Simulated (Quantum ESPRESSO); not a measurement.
# Band extrema and thermoelectric coefficients of InP, part 2 of 5

Wanted: the gap, valleys, effective masses and constant-relaxation-time transport of InP.

Quantum ESPRESSO 7.5; DFT PBEsol, scalar-relativistic, plane waves, GBRV ultrasoft pseudopotentials.

So far, gap on the ground-state mesh (eV): step 2 (a first look on a coarse mesh) 0.566.

### 3. Relaxing the structure

Band edges move by tens of meV for each per cent of volume, so cell and ions are relaxed before anything is read from the bands.

The input, relax.in:

```
&CONTROL
  calculation   = 'vc-relax'
  prefix        = 'x'
  outdir        = './tmp'
  pseudo_dir    = './pseudo'
  tprnfor       = .true.
  tstress       = .true.
  forc_conv_thr = 2.0d-05
  etot_conv_thr = 1.0d-07
  nstep         = 40
/
&SYSTEM
  ibrav       = 0
  nat         = 2
  ntyp        = 2
  ecutwfc     = 40.0
  ecutrho     = 240.0
  occupations = 'fixed'
  nbnd        = 11
/
&ELECTRONS
  conv_thr         = 1.0d-11
  mixing_beta      = 0.7
  electron_maxstep = 100
/
&IONS
/
&CELL
  press_conv_thr = 0.1
/
ATOMIC_SPECIES
 P      30.9738  P.upf
 In    114.8180  In.upf
CELL_PARAMETERS angstrom
     0.000000000    2.934500000    2.934500000
     2.934500000    0.000000000    2.934500000
     2.934500000    2.934500000    0.000000000
ATOMIC_POSITIONS crystal
 P      0.000000000   0.000000000   0.000000000
 In     0.250000000   0.250000000   0.250000000
K_POINTS automatic
 10 10 10 0 0 0
```

On the command line:

```console
$ OMP_NUM_THREADS=1 mpirun -n 8 pw.x -nk 8 -in relax.in > relax.out
```

The program printed:

```text
[banner, memory and clock lines left out]
Program PWSCF v.7.5

     Message from routine setup:
     using ibrav=0 with symmetry is DISCOURAGED, use correct ibrav instead

     G-vector sticks info

     bravais-lattice index     =            0
     lattice parameter (alat)  =       7.8424  a.u.
     unit-cell volume          =     341.0585 (a.u.)^3
     number of atoms/cell      =            2
     number of atomic types    =            2
     number of electrons       =        18.00
     number of Kohn-Sham states=           11
     kinetic-energy cutoff     =      40.0000  Ry
     charge density cutoff     =     240.0000  Ry
     scf convergence threshold =      1.0E-11
     mixing beta               =       0.7000
     number of iterations used =            8  plain     mixing
     energy convergence thresh.=      1.0E-07
     force convergence thresh. =      2.0E-05
     press convergence thresh. =      1.0E-01
     Exchange-correlation= SLA  PW   PSX  PSC
                           (   1   4  10   8   0   0   0)
     nstep                     =           40

     celldm(1)=   7.842382  celldm(2)=   0.000000  celldm(3)=   0.000000
     celldm(4)=   0.000000  celldm(5)=   0.000000  celldm(6)=   0.000000

     crystal axes: (cart. coord. in units of alat)
               a(1) = (   0.000000   0.707107   0.707107 )
               a(2) = (   0.707107   0.000000   0.707107 )
               a(3) = (   0.707107   0.707107   0.000000 )

     reciprocal axes: (cart. coord. in units 2 pi/alat)
               b(1) = ( -0.707107  0.707107  0.707107 )
               b(2) = (  0.707107 -0.707107  0.707107 )
               b(3) = (  0.707107  0.707107 -0.707107 )

     PseudoPot. # 1 for P  read from file:
     ./pseudo/P.upf
     Pseudo is Ultrasoft + core correction, Zval =  5.0
     Using radial grid of  903 points,  6 beta functions with:
                l(1) =   0
                l(2) =   0
                l(3) =   1
                l(4) =   1
                l(5) =   2
                l(6) =   2
     Q(r) pseudized with  8 coefficients,  rinner =    1.300   1.300   1.300
                                                       1.300   1.300

     PseudoPot. # 2 for In read from file:
     ./pseudo/In.upf
     Pseudo is Ultrasoft + core correction, Zval = 13.0
     Using radial grid of  889 points,  6 beta functions with:
                l(1) =   0
                l(2) =   0
                l(3) =   1
                l(4) =   1
                l(5) =   2
                l(6) =   2
     Q(r) pseudized with  6 coefficients,  rinner =    1.400   1.400   1.400
                                                       1.400   1.400

     atomic species   valence    mass     pseudopotential
     P                 5.00    30.97380     P ( 1.00)
     In               13.00   114.81800     In( 1.00)

     24 Sym. Ops. (no inversion) found

   Cartesian axes

     site n.     atom                  positions (alat units)
         1        P      tau(   1) = (   0.0000000   0.0000000   0.0000000  )
         2        In     tau(   2) = (   0.3535534   0.3535534   0.3535534  )

     number of k points=    47
                       cart. coord. in units 2pi/alat
        k(    1) = (   0.0000000   0.0000000   0.0000000), wk =   0.0020000
        k(    2) = (   0.0707107   0.0707107  -0.0707107), wk =   0.0160000
        k(    3) = (   0.1414214   0.1414214  -0.1414214), wk =   0.0160000
        k(    4) = (   0.2121320   0.2121320  -0.2121320), wk =   0.0160000
        k(    5) = (   0.2828427   0.2828427  -0.2828427), wk =   0.0160000
        k(    6) = (  -0.3535534  -0.3535534   0.3535534), wk =   0.0080000
        k(    7) = (   0.1414214  -0.0000000   0.0000000), wk =   0.0120000
        k(    8) = (   0.2121320   0.0707107  -0.0707107), wk =   0.0480000
        k(    9) = (   0.2828427   0.1414214  -0.1414214), wk =   0.0480000
        k(   10) = (   0.3535534   0.2121320  -0.2121320), wk =   0.0480000
        k(   11) = (  -0.2828427  -0.4242641   0.4242641), wk =   0.0480000
        k(   12) = (  -0.2121320  -0.3535534   0.3535534), wk =   0.0480000
        k(   13) = (  -0.1414214  -0.2828427   0.2828427), wk =   0.0480000
        k(   14) = (  -0.0707107  -0.2121320   0.2121320), wk =   0.0480000
        k(   15) = (   0.0000000  -0.1414214   0.1414214), wk =   0.0240000
        k(   16) = (   0.2828427  -0.0000000   0.0000000), wk =   0.0120000
[...]
Dense  grid:    21547 G-vectors     FFT dimensions: (  40,  40,  40)

     Smooth grid:    11575 G-vectors     FFT dimensions: (  32,  32,  32)

     Initial potential from superposition of free atoms

     starting charge      16.4998, renormalised to      18.0000
     Starting wfcs are   13 randomized atomic wfcs

     per-process dynamical memory:    30.6 Mb

     Self-consistent Calculation

     iteration #  1     ecut=    40.00 Ry     beta= 0.70
     Davidson diagonalization with overlap
     ethr =  1.00E-02,  avg # of iterations =  3.1

     total energy              =    -147.42036873 Ry
     estimated scf accuracy    <       2.53770946 Ry

     iteration #  2     ecut=    40.00 Ry     beta= 0.70
     Davidson diagonalization with overlap
     ethr =  1.00E-02,  avg # of iterations =  2.0

     total energy              =    -148.42820194 Ry
     estimated scf accuracy    <       1.40452466 Ry

     iteration #  3     ecut=    40.00 Ry     beta= 0.70
     Davidson diagonalization with overlap
     ethr =  7.80E-03,  avg # of iterations =  2.0

     total energy              =    -148.68938586 Ry
     estimated scf accuracy    <       0.01610284 Ry

     iteration #  4     ecut=    40.00 Ry     beta= 0.70
     Davidson diagonalization with overlap
     ethr =  8.95E-05,  avg # of iterations =  2.5

     total energy              =    -148.69344666 Ry
     estimated scf accuracy    <       0.00036776 Ry

     iteration #  5     ecut=    40.00 Ry     beta= 0.70
     Davidson diagonalization with overlap
     ethr =  2.04E-06,  avg # of iterations =  6.1

     total energy              =    -148.69360047 Ry
     estimated scf accuracy    <       0.00001472 Ry

     iteration #  6     ecut=    40.00 Ry     beta= 0.70
     Davidson diagonalization with overlap
     ethr =  8.18E-08,  avg # of iterations =  5.4

     total energy              =    -148.69360870 Ry
     estimated scf accuracy    <       0.00000085 Ry

     iteration #  7     ecut=    40.00 Ry     beta= 0.70
     Davidson diagonalization with overlap
     ethr =  4.70E-09,  avg # of iterations =  4.3

     total energy              =    -148.69360919 Ry
     estimated scf accuracy    <       0.00000016 Ry

[...]
l(1) =   0
                l(2) =   0
                l(3) =   1
                l(4) =   1
                l(5) =   2
                l(6) =   2
     Q(r) pseudized with  6 coefficients,  rinner =    1.400   1.400   1.400
                                                       1.400   1.400

     atomic species   valence    mass     pseudopotential
     P                 5.00    30.97380     P ( 1.00)
     In               13.00   114.81800     In( 1.00)

     24 Sym. Ops. (no inversion) found

   Cartesian axes

     site n.     atom                  positions (alat units)
         1        P      tau(   1) = (   0.0000000  -0.0000000  -0.0000000  )
         2        In     tau(   2) = (   0.3529454   0.3529454   0.3529454  )

     number of k points=    47
                       cart. coord. in units 2pi/alat
[...]
k(   40) = (   0.0000000  -0.2833300   0.4249949), wk =   0.0480000
        k(   41) = (  -0.1416650  -0.5666599   0.7083249), wk =   0.0480000
        k(   42) = (  -0.0708325  -0.4958274   0.6374924), wk =   0.0960000
        k(   43) = (   0.0000000  -0.4249949   0.5666599), wk =   0.0480000
        k(   44) = (  -0.7083249   0.1416650   0.0000000), wk =   0.0240000
        k(   45) = (  -0.1416650  -0.4249949   0.7083249), wk =   0.0480000
        k(   46) = (  -0.0708325  -0.3541625   0.6374924), wk =   0.0480000
        k(   47) = (  -0.7083249   0.2833300   0.0000000), wk =   0.0240000

     Dense  grid:    21331 G-vectors     FFT dimensions: (  40,  40,  40)

     Smooth grid:    11575 G-vectors     FFT dimensions: (  32,  32,  32)

     Initial potential from superposition of free atoms

     starting charge      16.4998, renormalised to      18.0000
     Starting wfcs are   13 randomized atomic wfcs

     per-process dynamical memory:    34.4 Mb

     Self-consistent Calculation

[...]
c_bands:  1 eigenvalues not converged
     c_bands:  1 eigenvalues not converged
[...]
total energy              =    -148.69356464 Ry
[...]
iteration #  9     ecut=    40.00 Ry     beta= 0.70
     Davidson diagonalization with overlap
     ethr =  4.31E-11,  avg # of iterations =  5.7

     total energy              =    -148.69356465 Ry
     estimated scf accuracy    <       0.00000001 Ry

     iteration # 10     ecut=    40.00 Ry     beta= 0.70
     Davidson diagonalization with overlap
     ethr =  4.31E-11,  avg # of iterations =  2.0

     total energy              =    -148.69356466 Ry
     estimated scf accuracy    <          7.4E-10 Ry

     iteration # 11     ecut=    40.00 Ry     beta= 0.70
     Davidson diagonalization with overlap
     ethr =  4.12E-12,  avg # of iterations =  2.6

     total energy              =    -148.69356466 Ry
     estimated scf accuracy    <          7.1E-11 Ry

     iteration # 12     ecut=    40.00 Ry     beta= 0.70
     Davidson diagonalization with overlap
     ethr =  3.97E-13,  avg # of iterations =  4.4

     total energy              =    -148.69356466 Ry
     estimated scf accuracy    <          3.9E-11 Ry

     iteration # 13     ecut=    40.00 Ry     beta= 0.70
     Davidson diagonalization with overlap
     ethr =  2.17E-13,  avg # of iterations =  2.0

     total energy              =    -148.69356466 Ry
     estimated scf accuracy    <          1.6E-13 Ry

     iteration # 14     ecut=    40.00 Ry     beta= 0.70
     Davidson diagonalization with overlap
     ethr =  1.00E-13,  avg # of iterations =  1.4

     total energy              =    -148.69356466 Ry
     estimated scf accuracy    <          5.1E-13 Ry

     iteration # 15     ecut=    40.00 Ry     beta= 0.70
     Davidson diagonalization with overlap
     ethr =  1.00E-13,  avg # of iterations =  1.0

     total energy              =    -148.69356466 Ry
     estimated scf accuracy    <          1.3E-13 Ry

     iteration # 16     ecut=    40.00 Ry     beta= 0.70
     Davidson diagonalization with overlap
     ethr =  1.00E-13,  avg # of iterations =  1.0

     End of self-consistent calculation

          k = 0.0000 0.0000 0.0000 (  1459 PWs)   bands (ev):

[...]
k = 0.0000-0.1417 0.1417 (  1438 PWs)   bands (ev):

[...]
k = 0.3542 0.0708-0.0708 (  1444 PWs)   bands (ev):

[...]
k = 0.4250 0.1417-0.1417 (  1447 PWs)   bands (ev):

[...]
k = 0.0000-0.2833 0.2833 (  1432 PWs)   bands (ev):

[...]
k = 0.4250 0.0000-0.0000 (  1443 PWs)   bands (ev):

[...]
k = 0.4958 0.0708-0.0708 (  1449 PWs)   bands (ev):

[...]
k = 0.5667 0.0000-0.0000 (  1451 PWs)   bands (ev):

[...]
k = 0.0000-0.5667 0.5667 (  1450 PWs)   bands (ev):

[...]
k = 0.2833 0.1417-0.0000 (  1445 PWs)   bands (ev):

[...]
k = 0.3542 0.2125-0.0708 (  1444 PWs)   bands (ev):

[...]
k =-0.2125-0.3542 0.4958 (  1452 PWs)   bands (ev):

[...]
k = 0.4250 0.1417-0.0000 (  1443 PWs)   bands (ev):

[...]
k =-0.2125-0.4958 0.6375 (  1460 PWs)   bands (ev):

[...]
k =-0.1417-0.4250 0.5667 (  1455 PWs)   bands (ev):

[...]
k =-0.0708-0.3542 0.4958 (  1454 PWs)   bands (ev):

[...]
k = 0.0000-0.2833 0.4250 (  1459 PWs)   bands (ev):

    -7.3848  -7.2139  -7.1978  -7.1182  -7.0942  -2.9850   2.0398   4.0620
     5.5323  10.2351  11.2295

          k =-0.1417-0.5667 0.7083 (  1453 PWs)   bands (ev):

    -7.4259  -7.1799  -7.1697  -7.1443  -7.0786  -2.5785   1.5856   4.3547
     4.6178   9.2827   9.8189

          k =-0.0708-0.4958 0.6375 (  1459 PWs)   bands (ev):

    -7.4244  -7.1875  -7.1669  -7.1371  -7.0838  -2.2836   1.2658   3.8319
     4.5463   9.5733  10.6587

          k = 0.0000-0.4250 0.5667 (  1455 PWs)   bands (ev):

    -7.4128  -7.1997  -7.1718  -7.1264  -7.0922  -2.2837   1.2879   3.5072
     4.7778   9.8291  11.6621

          k =-0.7083 0.1417 0.0000 (  1448 PWs)   bands (ev):

    -7.4395  -7.1700  -7.1626  -7.1461  -7.0764  -2.2118   1.1227   4.2974
     4.2977   9.1641   9.6375

          k =-0.1417-0.4250 0.7083 (  1452 PWs)   bands (ev):

    -7.4104  -7.2021  -7.1726  -7.1281  -7.0897  -2.4246   1.4488   3.7909
     4.6048  10.6721  10.8885

          k =-0.0708-0.3542 0.6375 (  1450 PWs)   bands (ev):

    -7.4123  -7.2032  -7.1683  -7.1259  -7.0925  -2.2505   1.2794   3.6635
     4.4021  10.7759  11.2574

          k =-0.7083 0.2833 0.0000 (  1446 PWs)   bands (ev):

    -7.4200  -7.1959  -7.1639  -7.1313  -7.0885  -2.1649   1.2095   3.9499
     3.9736  10.5900  10.8696

     highest occupied, lowest unoccupied level (ev):     6.9029    7.5001

!    total energy              =    -148.69356466 Ry
     estimated scf accuracy    <          1.9E-14 Ry

     The total energy is the sum of the following terms:
     one-electron contribution =     -55.64787192 Ry
     hartree contribution      =      39.99521300 Ry
     xc contribution           =     -43.28844937 Ry
     ewald contribution        =     -89.75245637 Ry

     convergence has been achieved in  16 iterations

     Forces acting on atoms (cartesian axes, Ry/au):

     atom    1 type  1   force =    -0.00000000    0.00000000   -0.00000000
     atom    2 type  2   force =    -0.00000000    0.00000000   -0.00000000

     Total force =     0.000000     Total SCF correction =     0.000000

     Computing stress (Cartesian axis) and pressure

          total   stress  (Ry/bohr**3)                   (kbar)     P=        0.12
   0.00000080  -0.00000000   0.00000000            0.12       -0.00        0.00
  -0.00000000   0.00000080  -0.00000000           -0.00        0.12       -0.00
   0.00000000  -0.00000000   0.00000080            0.00       -0.00        0.12

     XML data file, charge density, pseudopotentials, collected wavefunctions
```

The job ended after 12 s (8 MPI ranks of Intel Xeon at 2.60GHz (Ice Lake), shared host; peak memory 0.08 GiB).

The steps of the relaxation:

| step | energy less that of the first step (eV) | largest force (eV/Å) | volume (Å³) |
| --- | --- | --- | --- |
| 1 | 0.0000 | 0.0000 | 50.54 |
| 2 | -0.0002 | 0.0000 | 50.45 |
| 3 | -0.0003 | 0.0000 | 50.32 |
| 4 | -0.0003 | 0.0000 | 50.28 |
| 5 | -0.0003 | 0.0000 | 50.28 |
| 6 | 0.0006 | 0.0000 | 50.28 |

```csv
"conventional cell, symmetrised",before,after,change
a (Å),5.869,5.859,-0.2 %
b (Å),5.869,5.859,-0.2 %
c (Å),5.869,5.859,-0.2 %
volume (Å³/atom),25.27,25.14,-0.5 %
```

Final coordinates:

```xyz
2
Lattice="0.0000 2.9295 2.9295 2.9295 0.0000 2.9295 2.9295 2.9295 0.0000" Properties=species:S:1:pos:R:3 pbc="T T T"
P     0.0000    0.0000    0.0000
In    1.4647    1.4647    1.4647
```

This step gave:

```
free energy                  : -2023.0790 eV
energy per atom              : -1011.5395 eV
volume per atom              : 25.14 Å³
pressure                     : 0.01200 GPa
gap on the ground-state mesh : 0.5972 eV
```

The cell shrank by 0.5 % in volume.

(Continued in part 3 of 5.)

[Launcher and loader lines and one remark on files are left out of these logs.]

[Logs are printed without paths, hosts, clocks, repeated set-up lines and the standing remarks that a program may print on its own settings, such as how far it seeks lower states.]

[Hosts, paths, dates, database ids (printed as entryN), source tags and the programs' standing remarks are cut or masked in the printed files.]
